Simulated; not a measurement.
**W(100) film of 2 layers: lattice stability ahead of a resistivity run**

The plan: relax W(100) film of 2 layers, check its phonons, and, if the lattice is stable, compute its Eliashberg function and ρ(T).

Main program and level: unnamed code; DFT PBE, scalar-relativistic, plane waves, PAW.

### Step 1. Set-up

The cell holds 2 atoms: 2 W. Its edges and angles: a = 3.160 Å, b = 3.160 Å, c = 12.580 Å, α = 90.0°, β = 90.0°, γ = 90.0°. It derives from W. Vacuum lies along c.

Structure file:

```cif
data_structure
_symmetry_space_group_name_H-M 'P 1'
_symmetry_Int_Tables_number 1
_cell_length_a 3.1600
_cell_length_b 3.1600
_cell_length_c 12.5800
_cell_angle_alpha 90.000
_cell_angle_beta 90.000
_cell_angle_gamma 90.000
_cell_volume 125.62
loop_
_atom_site_label
_atom_site_type_symbol
_atom_site_fract_x
_atom_site_fract_y
_atom_site_fract_z
_atom_site_occupancy
W1 W 0.00000 0.00000 0.43720 1
W2 W 0.50000 0.50000 0.56280 1
```

### Step 2. Rough relaxation

The start is far from rest, so a relaxation with loose thresholds does the first part.

Input file input.yaml:

```yaml
crystal:
  lattice:
    - [3.16, 0.0, 0.0]
    - [0.0, 3.16, 0.0]
    - [0.0, 0.0, 12.58]
  atoms:
    - { symbol: W, position: [0.0, 0.0, 0.43720191] }
    - { symbol: W, position: [0.5, 0.5, 0.56279809] }
  periodic: [true, true, false]
kpoints:
  mp_grid: { grid: [6, 6, 1] }
hamiltonian:
  xc: pbe
scf:
  occupations: { method: gaussian, width: 0.1 }
output:
  forces: true
  stress: true
  eigenvalues: true
relax:
  adjacent_minimum: "off"
  f_tol: 0.05
  max_steps: 80
  cell: { stress_2d_tol: 0.02 }
```

Started as:

```
> dft run input.yaml --threads 4 --pin off --max-ram 16384MiB --backend cpu --events-out ev --progress --plain --runs-dir out
```

Numbers of over 12 decimals in the logs are rounded to 6 here.

Output:

```text
Warning: crystal.periodic: the lattice vector that does not repeat stood 0.000° off the slab's normal, 12.580 Å along it as the deck builds it. The run solves the slab on a vector along the normal, 26.960 Å long, with every atom where it was (on the deck's vector they left 11.00 Å outside them, and the widest stretch free of ions among them is 1.58 Å). A fractional position that the run reports is one of the run's ce [...]
The last accepted step is kept in <dir> (removed where the run ends without a failure and the disk answers)
crystal.periodic: the lattice vector that does not repeat stood 0.000° off the slab's normal, 12.580 Å along it as the deck builds it. The run solves the slab on a vector along the normal, 26.960 Å long, with every atom where it was (on the deck's vector they left 11.00 Å outside them, and the widest stretch free of ions among them is 1.58 Å). A fractional position that the run reports is one of the run's cell, which [...]
Engine: dft, aarch64-unknown-linux-gnu
Pseudopotentials: kind: paw
Pseudopotential: W, paw, valence charge 14, recommended cutoff 420 eV (normal), W.paw
Functional definition: PBE
  parameter kappa = 0.804
  parameter beta = 0.066725
  exchange = pbe_x(kappa = kappa, mu = beta*pi^2/3)
  correlation = pbe_c(beta = beta)
Crystal: 2 atoms, lattice volume = 269.212 Å³
Basis set: ecut = 420 eV, 5299 PW (Γ), exchange–correlation on 48×48×384 points (8 copies of the dense FFT grid, shifted against one another)
Bands: 18, of which v1, the nominal top of the filled ones, is band 14 counted from 1 (13 counted from 0)
Symmetry: 16 space group operations
Space group: P4/nmm (ITA 129), of the structure as read, at distance tolerance 6.5e-5 Å
k-points: 10 of 36
Non-local potential: W, projectors of the file, l = 0: 3, l = 1: 2, l = 2: 2, l = 3: 1
PAW form: soft (Blöchl's): semilocal exchange-correlation on the pseudo side does not see the compensation charge
PAW one-centre angular grid: W, 590 points (default); XC on 64 Gauss nodes
Initial density: superposition of atomic densities (neutral atoms: chi_scale 0, normalization atom), corrected by the library's trained network
Initial wavefunctions: pseudopotential atomic-orbital guess
Functional: x = pbe(κ = 0.804, μ = 0.219515), c = pbe(β = 0.066725)
SCF iter   1: F=—  HF=-20764.674473 eV  |F-HF|=—  |Δ(HF+E_count)|=         —  Δρ=4.64e-3  dr2=7.49e-2  ethr=1.77e-3  ⟨swp⟩=9.6  Hψ=1254  notcnv=0
preconditioner: auto → LDOS  [metal: Δε(μ)=0.075 eV  Ē_g=3.349 eV  σ=0.100 eV  W_gap=0.40  n_scr=16 (ndim 8)  ℏωp=7.8 eV  f_vac=0.766  D(μ)=6.30/eV (n_scr^D=36)  β→1.0]
SCF iter   2: F=—  HF=-20764.670243 eV  |F-HF|=—  |Δ(HF+E_count)|=   4.23e-3  Δρ=2.96e-3  dr2=3.10e-2  ethr=2.67e-4  ⟨swp⟩=3.9  Hψ=520  notcnv=0  defer=2
SCF iter   3: F=—  HF=-20764.666484 eV  |F-HF|=—  |Δ(HF+E_count)|=   3.76e-3  Δρ=8.19e-4  dr2=3.17e-3  ethr=1.11e-4  ⟨swp⟩=3.9  Hψ=418  notcnv=0  defer=2
SCF iter   4: F=—  HF=-20764.667340 eV  |F-HF|=—  |Δ(HF+E_count)|=   8.55e-4  Δρ=4.00e-4  dr2=3.58e-4  ethr=1.13e-5  ⟨swp⟩=3.2  Hψ=358  notcnv=0  defer=2
SCF iter   5: F=—  HF=-20764.667689 eV  |F-HF|=—  |Δ(HF+E_count)|=   3.50e-4  Δρ=1.68e-4  dr2=3.50e-5  ethr=1.28e-6  ⟨swp⟩=3.4  Hψ=318  notcnv=0  defer=2
SCF iter   6: F=—  HF=-20764.667982 eV  |F-HF|=—  |Δ(HF+E_count)|=   2.92e-4  Δρ=3.47e-5  dr2=2.93e-6  ethr=1.25e-7  ⟨swp⟩=3.8  Hψ=394  notcnv=0  defer=2
iter 7 did not close the SCF: its close was put off until two iterations running show no level that it waits for move by more than its bar (scf_convergence_deferred on its scf_iter line)
SCF iter   7: F=-20764.667994 eV  HF=-20764.667993 eV  |F-HF|=1.21e-6  |Δ(HF+E_count)|=   1.13e-5  Δρ=7.93e-6  dr2=8.78e-8  ethr=3.57e-10  ⟨swp⟩=10.3  Hψ=1330  notcnv=0
iter 8 did not close the SCF: its close was put off until two iterations running show no level that it waits for move by more than its bar (scf_convergence_deferred on its scf_iter line)
SCF iter   8: F=-20764.667994 eV  HF=-20764.667994 eV  |F-HF|=9.20e-8  |Δ(HF+E_count)|=   1.14e-6  Δρ=1.74e-6  dr2=4.80e-9  ethr=3.13e-10  ⟨swp⟩=3.7  Hψ=764  notcnv=0
SCF iter   9: F=-20764.667994 eV  HF=-20764.667994 eV  |F-HF|=8.10e-9  |Δ(HF+E_count)|=   8.54e-8  Δρ=4.74e-7  dr2=3.33e-10  ethr=1.72e-11  ⟨swp⟩=3.6  Hψ=695  notcnv=0
SCF 1 converged in 9 iterations: F = -20764.667994 eV  dr2 = 3.33e-10
  greatest PAW one-centre occupation: 1.000 electrons in one spin orbital (limit 2), on the W atom at site 1 (counted from 0), in its partial waves of l = 0
relax step   1: F+E_penalty+E_count = -20764.66799407 eV  Δ(F+E_penalty+E_count) = +0.000e0 eV  max|allowed force component| = 3.115e0 eV/Å  Δτ_max = 0.0000 Å  P = -12.248 N/m  Ω = 269.212 Å³  fix = [c, alpha, beta]  reactions: c +0.000 N/m  (9 SCF iters, dr2 threshold 1.00e-7 eV, accepted)
Crystal: 2 atoms, lattice volume = 261.872 Å³
Basis set: ecut = 420 eV, 5163 PW (Γ), exchange–correlation on 48×48×384 points (8 copies of the dense FFT grid, shifted against one another)
Initial density: handed on by an earlier stage of this run
Initial wavefunctions: those handed on with the density
iter 1 solved again at ethr=9.41e-4 eV; its pass at ethr=3.10e-3 eV (dr2=2.63e-1 eV) is discarded
SCF iter   1: F=—  HF=-20765.420327 eV  |F-HF|=—  |Δ(HF+E_count)|=         —  Δρ=1.14e-2  dr2=2.68e-1  ethr=9.41e-4  ⟨swp⟩=1.8  Hψ=1657  notcnv=0
preconditioner: auto → LDOS  [insulator: Δε(μ)=0.157 eV  Ē_g=4.447 eV  σ=0.100 eV  W_gap=0.71  n_scr=16 (ndim 8)  ℏωp=7.9 eV  f_vac=0.778  D(μ)=1.58/eV (n_scr^D=8)  ε∞_Penn≈4.2  β→1.0]
SCF iter   2: F=—  HF=-20765.415817 eV  |F-HF|=—  |Δ(HF+E_count)|=   4.51e-3  Δρ=5.08e-3  dr2=2.35e-1  ethr=9.41e-4  ⟨swp⟩=4.8  Hψ=486  notcnv=0
SCF iter   3: F=—  HF=-20765.369987 eV  |F-HF|=—  |Δ(HF+E_count)|=   4.58e-2  Δρ=1.08e-3  dr2=4.07e-3  ethr=8.41e-4  ⟨swp⟩=3.3  Hψ=422  notcnv=0
SCF iter   4: F=—  HF=-20765.369336 eV  |F-HF|=—  |Δ(HF+E_count)|=   6.51e-4  Δρ=2.67e-4  dr2=2.69e-4  ethr=1.45e-5  ⟨swp⟩=3.8  Hψ=428  notcnv=0
SCF iter   5: F=—  HF=-20765.369388 eV  |F-HF|=—  |Δ(HF+E_count)|=   5.22e-5  Δρ=5.87e-5  dr2=2.46e-5  ethr=9.59e-7  ⟨swp⟩=3.4  Hψ=355  notcnv=0
SCF iter   6: F=—  HF=-20765.369513 eV  |F-HF|=—  |Δ(HF+E_count)|=   1.25e-4  Δρ=1.34e-5  dr2=1.13e-6  ethr=8.78e-8  ⟨swp⟩=3.7  Hψ=369  notcnv=0
SCF iter   7: F=-20765.369513 eV  HF=-20765.369513 eV  |F-HF|=1.38e-8  |Δ(HF+E_count)|=   2.70e-7  Δρ=1.88e-6  dr2=9.05e-9  ethr=7.14e-10  ⟨swp⟩=14.2  Hψ=1243  notcnv=0
the search or the solves at the SCF's close seem to have found levels that the self-consistency loop had missed (the run counts 1). By its estimate they hold under 1e-12 electrons; where the run keeps them, the occupations were computed again with them
SCF 2 converged in 7 iterations: F = -20765.369513 eV  dr2 = 9.05e-9
relax step   2: F+E_penalty+E_count = -20765.36951297 eV  Δ(F+E_penalty+E_count) = -7.015e-1 eV  max|allowed force component| = 6.560e-1 eV/Å  Δτ_max = 0.1951 Å  P = +3.835 N/m  Ω = 261.872 Å³  energy of the carried Pulay correction = +3.025e-4 eV  fix = [c, alpha, beta]  reactions: c +0.000 N/m  (7 SCF iters, dr2 threshold 2.00e-7 eV, accepted)
Crystal: 2 atoms, lattice volume = 268.974 Å³
iter 1 solved again at ethr=6.22e-5 eV; its pass at ethr=3.10e-3 eV (dr2=1.74e-2 eV) is discarded
SCF iter   1: F=—  HF=-20765.405960 eV  |F-HF|=—  |Δ(HF+E_count)|=         —  Δρ=1.26e-3  dr2=1.67e-2  ethr=6.22e-5  ⟨swp⟩=3.4  Hψ=1480  notcnv=0
preconditioner: auto → LDOS  [insulator: Δε(μ)=0.209 eV  Ē_g=4.155 eV  σ=0.100 eV  W_gap=0.75  n_scr=16 (ndim 8)  ℏωp=7.8 eV  f_vac=0.778  D(μ)=1.33/eV (n_scr^D=8)  ε∞_Penn≈4.6  β→1.0]
SCF iter   2: F=—  HF=-20765.404025 eV  |F-HF|=—  |Δ(HF+E_count)|=   1.93e-3  Δρ=1.04e-3  dr2=8.01e-3  ethr=5.96e-5  ⟨swp⟩=3.4  Hψ=384  notcnv=0
SCF iter   3: F=—  HF=-20765.402452 eV  |F-HF|=—  |Δ(HF+E_count)|=   1.57e-3  Δρ=1.28e-4  dr2=6.22e-5  ethr=2.86e-5  ⟨swp⟩=3.3  Hψ=330  notcnv=0
SCF iter   4: F=—  HF=-20765.402577 eV  |F-HF|=—  |Δ(HF+E_count)|=   1.25e-4  Δρ=3.02e-5  dr2=1.05e-6  ethr=2.22e-7  ⟨swp⟩=3.7  Hψ=397  notcnv=0
SCF iter   5: F=-20765.402582 eV  HF=-20765.402582 eV  |F-HF|=2.89e-7  |Δ(HF+E_count)|=   4.62e-6  Δρ=5.84e-6  dr2=7.96e-8  ethr=7.14e-10  ⟨swp⟩=14.5  Hψ=1285  notcnv=0
SCF 3 converged in 5 iterations: F = -20765.402582 eV  dr2 = 7.96e-8
relax step   3: F+E_penalty+E_count = -20765.40258204 eV  Δ(F+E_penalty+E_count) = -3.307e-2 eV  max|allowed force component| = 1.494e-1 eV/Å  Δτ_max = 0.0073 Å  P = -0.106 N/m  Ω = 268.974 Å³  energy of the carried Pulay correction = +9.630e-6 eV  fix = [c, alpha, beta]  reactions: c +0.000 N/m  (5 SCF iters, dr2 threshold 2.00e-7 eV, accepted)
[...]
relax step   4: F+E_penalty+E_count = -20765.39511865 eV  Δ(F+E_penalty+E_count) = +7.463e-3 eV  max|allowed force component| = 4.182e-1 eV/Å  Δτ_max = 0.0206 Å  P = -0.343 N/m  Ω = 272.223 Å³  energy of the carried Pulay correction = -1.213e-4 eV  fix = [c, alpha, beta]  (6 SCF iters, dr2 threshold 2.00e-7 eV, rejected (line search))
[...]
relax step   5: F+E_penalty+E_count = -20765.40318817 eV  Δ(F+E_penalty+E_count) = -6.061e-4 eV  max|allowed force component| = 1.151e-3 eV/Å  Δτ_max = 0.0045 Å  P = -0.013 N/m  Ω = 269.352 Å³  energy of the carried Pulay correction = -5.673e-6 eV  fix = [c, alpha, beta]  reactions: c +0.000 N/m  (9 SCF iters, accepted)
Initial wavefunctions: pseudopotential atomic-orbital guess (no wavefunctions were taken with the density)
iter 1 solved again at ethr=8.12e-8 eV; its pass at ethr=3.10e-3 eV (dr2=2.27e-5 eV) is discarded
SCF iter   1: F=—  HF=-20765.403012 eV  |F-HF|=—  |Δ(HF+E_count)|=         —  Δρ=7.02e-6  dr2=3.04e-9  ethr=8.12e-8  ⟨swp⟩=6.9  Hψ=2258  notcnv=0
eigensolver tolerance schedule: the retry pair's looser diagonalisation over-reported the residual by 7468.50 of it (diagonalisation noise at 0.24 of the residual, at the tolerance the schedule requests for it); recorded, not acted on — ethr = c·dr2/N_el stays at c = 1.0e-1
preconditioner: auto → LDOS  [insulator: Δε(μ)=0.259 eV  Ē_g=4.193 eV  σ=0.100 eV  W_gap=0.82  n_scr=16 (ndim 8)  ℏωp=7.8 eV  f_vac=0.778  D(μ)=1.29/eV (n_scr^D=6)  ε∞_Penn≈4.5  β→1.0]
SCF iter   2: F=—  HF=-20765.403193 eV  |F-HF|=—  |Δ(HF+E_count)|=   1.81e-4  Δρ=5.35e-7  dr2=3.41e-10  ethr=1.09e-11  ⟨swp⟩=6.6  Hψ=711  notcnv=0
SCF iter   3: F=—  HF=-20765.403193 eV  |F-HF|=—  |Δ(HF+E_count)|=   3.99e-8  Δρ=9.12e-8  dr2=1.19e-11  ethr=1.22e-12  ⟨swp⟩=3.8  Hψ=415  notcnv=0
SCF iter   4: F=-20765.403193 eV  HF=-20765.403193 eV  |F-HF|=8.15e-10  |Δ(HF+E_count)|=   3.95e-8  Δρ=2.46e-8  dr2=1.89e-12  ethr=1.00e-12  ⟨swp⟩=15.7  Hψ=1432  notcnv=0
SCF 6 converged in 4 iterations: F = -20765.403193 eV  dr2 = 1.89e-12
relax step   6: F+E_penalty+E_count = -20765.40319293 eV  Δ(F+E_penalty+E_count) = -4.760e-6 eV  max|allowed force component| = 1.148e-3 eV/Å  Δτ_max = 0.0000 Å  P = -0.008 N/m  Ω = 269.352 Å³  fix = [c, alpha, beta]  reactions: c +0.000 N/m  stress off target by 8.35e-3 N/m on what of the cell is left free  SCF on the basis re-selected at this cell (its energy is not comparable with the rows above)  (4 SCF iters)
basis re-selected at this cell: Δ(F+E_penalty+E_count) = -4.760e-6 eV, ΔP = +0.005 N/m vs the last step (what re-selecting the basis moved, of the pressure what is left beyond the Pulay correction that the steps carried, after the strain that the cell walked since its last selection, with what the two solves' SCF thresholds leave and, on support functions, any second-order correction that the steps lacked; it is no m [...]
SCF converged after 4 iterations
Free energy (F): -20765.403193 eV
Harris-Foulkes:  -20765.403193 eV  (|F-HF|=8.15e-10)
Internal energy: -20765.396746 eV  (E = F + TS)
E sigma→0 (E₀):  -20765.399970 eV
Entropy (-TS):   -0.006447 eV (-3.223 meV/atom)
Fermi energy:    -4.113231 eV
--- Per-component energies (eV) ---
  E_band       = -894.392546
  E_kinetic    = 894.756061
  E_local      = -43107.854864  (includes V_loc(G=0)·N_el)
  E_nonlocal   = 6.838570
  E_hartree    = 21016.898316
  E_xc         = -529.058425
  E_vxc        = -471.196368  (∫ρ·V_xc dr)
  E_paw        = -17125.977634  (= ΣΔE_a)
  E_vpaw       = -250.732539  (= ΣTr[D̂ρ^β])
  E_aug_tail   = -0.000124  (compensation charges beyond the density's cutoff)
  E_ewald      = 18079.001355
  E_smearing   = -0.006447  (= −TS)
  E_closure    = 0.000000  (closes the sum)
  Σ components = -20765.403193   (vs F -20765.403193, Δ=0.00e0)
--- Forces (eV/Å), atoms counted from 1 ---
  atom   1  W      0.00000000     0.00000000    -0.00114839
  atom   2  W      0.00000000     0.00000000     0.00114839
  max |Σ_I F_I| component: 2.17e-19 eV/Å
--- 2D stress c σ (N/m, compression-positive) ---
       -0.008352       0.000000       0.000000
        0.000000      -0.008352       0.000000
        0.000000       0.000000       0.000000
  P = ½ c Tr σ = -0.0084 N/m
--- Band table (eV; the first three rows and the last of 10) ---
  k-point 0: bands = [... 10 lower, -7.4881, -5.0547, -4.5690, -4.0397, -3.9145, -3.9145, -2.6114, -2.2213]
  k-point 1: bands = [... 10 lower, -7.3648, -5.6400, -4.8928, -4.5415, -4.3518, -3.1216, -2.8733, -1.2833]
  k-point 2: bands = [... 10 lower, -6.2103, -6.1569, -5.9685, -5.3225, -3.9155, -1.9521, -1.6242, -0.8483]
  k-point 9: bands = [... 10 lower, -5.8434, -5.8434, -4.3071, -4.3071, -2.2531, -2.2531, -0.6760, -0.6760]
--- Relaxed structure (5 steps of the walk, 4 accepted, 1 SCFs on fresh bases) ---
  F+E_penalty+E_count = -20765.40319293 eV   max|allowed force component| = 1.148e-3 eV/Å   (the final SCF, on the basis selected at the relaxed cell)
  cell:  # Å, volume = 269.3517 Å³
    - [3.160821, 0, 0.0]
    - [0, 3.160821, 0.0]
    - [0.0, 0.0, 26.960000]
  atoms:
    - { symbol: W, position: [0.0, 0.0, 0.211138] }
    - { symbol: W, position: [0.500000, 0.500000, 0.255479] }
```

It took 5.9 s on 4 threads of Arm Neoverse V2, shared host; peak memory 0.5 GiB; 22 s of CPU time.

Step by step:

| step | energy less that of the first step (eV) | largest force component (eV/Å) | volume (Å³) |
| --- | --- | --- | --- |
| 1 | 0.0000 | 3.1153 | 269.21 |
| 2 | -0.7015 | 0.6560 | 261.87 |
| 3 | -0.7346 | 0.1494 | 268.97 |
| 4 | -0.7271 | 0.4182 | 272.22 |
| 5 | -0.7352 | 0.0012 | 269.35 |
| 6* | -0.7352 | 0.0011 | 269.35 |

Relaxation steps marked * repeat the geometry before them on a plane-wave basis chosen anew for their cell, so energy and pressure can jump there. Relaxation step 4 was tried and not accepted.

The run keeps the 16 symmetry operations that it works with, so distortions that break them were not tested.

| cell as run | before | after | change |
| --- | --- | --- | --- |
| a (Å) | 3.160 | 3.161 | +0.0 % |
| b (Å) | 3.160 | 3.161 | +0.0 % |

The atoms that moved most (Å, along periodic axes as changes of fractional coordinates times the final cell, across vacuum about the mean position):

| atom | dx | dy | dz | length |
| --- | --- | --- | --- | --- |
| W1 | 0.000 | 0.000 | 0.192 | 0.192 |
| W2 | 0.000 | 0.000 | -0.192 | 0.192 |

The relaxed structure:

```xyz
2
Lattice="3.1608 0.0000 0.0000 0.0000 3.1608 0.0000 0.0000 0.0000 26.9600" Properties=species:S:1:pos:R:3
W     0.0000    0.0000    5.6923
W     1.5804    1.5804    6.8877
```

This step gave:

| Quantity | Value |
| --- | --- |
| metallic on mesh | yes |
| gap on the k-mesh | 0 eV |

The relaxation ends with a largest force component of 0.0011 eV/Å.

(Part 1 of 3 ends here.)

[Logs are printed without paths, hosts, clocks, repeated set-up lines and the standing remarks that a program may print on its own settings, such as how far it seeks lower states.]

[Hosts, paths, dates, database ids (printed as entryN), source tags and the programs' standing remarks are cut or masked in the printed files.]
